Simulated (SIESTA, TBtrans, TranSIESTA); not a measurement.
# 4 layers of MgO(001) between Pt(100) leads (relaxed at zero bias, lead layers held): electron transport, part 4 of 4

Aim: how much does the transmission of 4 layers of MgO(001) between Pt(100) leads (relaxed at zero bias, lead layers held) hang on the level of theory, and what does each level cost? The current runs along the third cell vector; the first and last atoms are layers of the leads.

SIESTA 5.4.2, TranSIESTA 5.4.2 and TBtrans 5.4.2; PBE, numerical atomic orbitals (DZP), PseudoDojo norm-conserving files converted to PSML; other levels are named step by step (the session's first sound run).

So far, transmission at the Fermi level: step 5 (T(E) at 0 V) 9.9e-4; step 7 (case periodic cell) 8.4e-4; step 9 (case basis SZP, periodic cell) 0.00107; step 11 (LDA PseudoDojo norm-conserving, case functional LDA, periodic …) 8.9e-4.

## (13) Transmission at zero bias

This step: PBE, numerical atomic orbitals (DZP), PseudoDojo norm-conserving files converted to PSML; Hamiltonian of the periodic cell between leads' self-energies (TBtrans 5.4.2).

TBT.fdf reads:

```
TS.Voltage 0 eV
TBT.HS DEV.TSHS
%block TBT.k
  36 0 0 0.0
  0 36 0 0.0
  0 0 1 0.0
%endblock TBT.k
%block TBT.Contour.line
  from -0.62 eV to 0.62 eV
  delta 0.04 eV
  method mid-rule
%endblock TBT.Contour.line
TBT.T.Bulk true
TBT.DOS.Gf true
TBT.T.Eig 0
TBT.Elecs.Eta 0.0001 eV
%include DEV.fdf
```

Command:

```
$ OMP_NUM_THREADS=1 mpirun -n 4 tbtrans TBT.fdf > dense.tbt0.out
```

The program printed:

```text
[set-up: chosen lines alone; mixer, timer, moment and ruler lines and repeats of a warning are left out throughout]
                           *  WELCOME TO TBtrans  *
reinit: Reading from file TBT.fdf
reinit: System Label: DEV
tbt: Number of transport k-points = 650
tbt: Electronic temperature (reference)             =  300.0000 K
tbt: No applied bias
tbt:           >> Electrodes <<
tbt: >> Left
tbt:   Chemical shift                               =    0.000000 eV
tbt:   Electronic temperature                       =  300.000000 K
[...]
tbt:   Chemical shift                               =    0.000000 eV
tbt:   Electronic temperature                       =  300.000000 K
tbt:   Electrode self-energy imaginary Eta          =  0.1000E-03 eV
ts:              >> TBtrans contour <<
 Left principal cell is perfect!
 Right principal cell is perfect!
Region (12): [A]-device
  [ 5 -- 16 ]
  [ 1 -- 4 ]
  [ 17 -- 20 ]
  [ 12 -- 16 ]
Region (3): [TRI] device region
tbt: [memory] sum of electrode and sparse: 6.806 MB
tbt: Estimated file size of DEV.TBT.nc: 24.545 MB
[...]
Currents (ensure entire Fermi function window):
Left -> Right, V [V] / I [A]:  0.00000     V /  0.00000     A
Left -> Right, V [V] / P [W]:  0.00000     V /  0.00000     W
```

Elapsed: 4.5 min, on 4 MPI ranks of Arm Neoverse V1, shared host; peak memory 0.22 GiB.

One spin. Transmission against energy, zero at the Fermi level:

```csv
energy (eV),transmission
-0.600,7.0e-4
-0.560,6.8e-4
-0.480,7.7e-4
-0.440,5.9e-4
-0.360,6.7e-4
-0.320,6.3e-4
-0.240,7.4e-4
-0.200,6.7e-4
-0.160,9.5e-4
-0.080,8.4e-4
-0.040,0.00248
0.000,8.5e-4
0.040,0.00118
0.080,0.00100
0.160,0.00100
0.200,0.00110
0.240,0.00117
0.320,0.00136
0.360,0.00147
0.440,0.00169
0.480,0.00179
0.560,0.00199
0.600,0.00208
```

The conductance is 0.00124 G0, 9.5 % over that of the case PBE, DZP. That is a thermal mean; T at the Fermi level itself gives 8.5e-4 G0, and T(E) is not smooth near it. Per area that is a resistance of 0.823 Ω µm².

## (14) Levels compared

This step: transmission of one junction over levels of basis, functional and code, with cost (SIESTA post-processed).

The levels are set side by side. They share one geometry, unless a row names other leads, so they differ by the settings that each row names.

Times from shared hosts. Ladder, by row:

```csv
level,program,"T at E_F, sum over listed spins",conductance (G0),r.m.s. of T(E) from the first row,"core-minutes, all zero-bias steps"
"PBE, DZP",TBtrans,9.89e-4,0.001128,0,24.87
periodic cell,TBtrans,8.44e-4,8.17e-4,3.18e-4,19.99
"basis SZP, periodic cell",TBtrans,0.001066,0.001132,2.83e-4,9.67
"functional LDA, periodic cell",TBtrans,8.86e-4,8.47e-4,2.82e-4,22.24
"periodic cell, transverse k mesh 36×36",TBtrans,8.47e-4,0.001235,4.30e-4,32.99
```

1e-10 stands for smaller values and for energies where a level's lead has no channel. Transmission against energy, zero at the Fermi level:

```csv
energy (eV),"PBE, DZP",periodic cell,"basis SZP, periodic cell","functional LDA, periodic cell","periodic cell, transverse k mesh …"
-0.600,6.1e-4,5.9e-4,8.6e-4,6.3e-4,7.0e-4
-0.520,6.1e-4,5.9e-4,8.6e-4,5.8e-4,6.4e-4
-0.480,9.4e-4,8.4e-4,0.00146,9.8e-4,7.7e-4
-0.440,7.6e-4,6.4e-4,0.00104,6.9e-4,5.9e-4
-0.360,7.8e-4,6.9e-4,0.00116,6.8e-4,6.7e-4
-0.280,8.1e-4,7.7e-4,0.00122,7.9e-4,7.4e-4
-0.240,0.00117,9.1e-4,0.00156,9.7e-4,7.4e-4
-0.200,8.1e-4,6.9e-4,1.0e-3,7.0e-4,6.7e-4
-0.120,8.1e-4,6.2e-4,9.6e-4,6.9e-4,6.9e-4
-0.040,8.0e-4,7.0e-4,9.6e-4,7.2e-4,0.00248
0.000,9.9e-4,8.4e-4,0.00107,8.9e-4,8.5e-4
0.040,0.00193,8.9e-4,0.00142,9.2e-4,0.00118
0.120,0.00113,9.7e-4,0.00128,0.00101,9.6e-4
0.200,0.00136,0.00113,0.00146,0.00118,0.00110
0.240,0.00149,0.00123,0.00158,0.00131,0.00117
0.280,0.00159,0.00130,0.00169,0.00135,0.00124
0.360,0.00185,0.00150,0.00199,0.00156,0.00147
0.440,0.00212,0.00169,0.00229,0.00175,0.00169
0.480,0.00224,0.00179,0.00244,0.00185,0.00179
0.520,0.00237,0.00188,0.00261,0.00195,0.00189
0.600,0.00260,0.00207,0.00293,0.00214,0.00208
```

## (15) Outcome

| Item | Value |
| --- | --- |
| conductance, PBE, DZP | 0.00113 G₀ |
| conductance, periodic cell | 8.2e-4 G₀ |
| conductance, basis SZP, periodic cell | 0.00113 G₀ |
| conductance, functional LDA, periodic cell | 8.5e-4 G₀ |
| conductance, periodic cell, transverse k mesh 36×36 | 0.00124 G₀ |
| largest force component left on a free atom in the relaxation shown, at its settings | 0.0777 eV/Å |

What this shows: The conductance is 0.00113 G0 by PBE, DZP and spans 8.2e-4 (periodic cell) to 0.00124 G0 (periodic cell, transverse k mesh 36×36) over the 5 levels of the ladder counted here; side tests aren't counted. So the choice matters moderately. In the case PBE, DZP the junction passes 0.053 % of what the lead's channels allow, which is tunnelling. Among rungs that give a conductance the cost spans 9.7 to 33 core-minutes on shared hosts, where costs within about 30 % count as alike and the number of cycles enters too; among the ladder's rungs the cheapest within 10 % of the conductance by PBE, DZP is basis SZP, periodic cell, a match at the Fermi level that need not hold over the whole curve. In the case periodic cell, transverse k mesh 36×36 T(E) doesn't run one way near the Fermi level; it lies from 8.4e-4 to 0.0025 within 0.08 eV. T(E) is not on one transverse mesh throughout (18×18 and 36×36), so differences between cases hold the meshes' errors too. TranSIESTA warns that the electrodes have fewer than the 20 k-points along the current that it recommends. The first level has open boundaries; rungs on a periodic cell are best compared with each other, since against an open run the change of boundary enters too. The barrier is strained to the lead's lattice, with one termination and registry; semilocal functionals give it too small a gap. Spin-orbit coupling is left out. Of the session's 17 records, 4 are not shown: repeated electrode runs and relaxations, cycles of the same form as earlier ones, some side tests of settings, or summaries that rest on unsound runs.

[Logs are printed without paths, hosts, clocks, repeated set-up lines and the standing remarks that a program may print on its own settings, such as how far it seeks lower states.]

[Hosts, paths, dates, database ids (printed as entryN), source tags and the programs' standing remarks are cut or masked in the printed files.]

[The hand estimate by Mott's formula is printed only where it lies within 25 % of the full integral.]
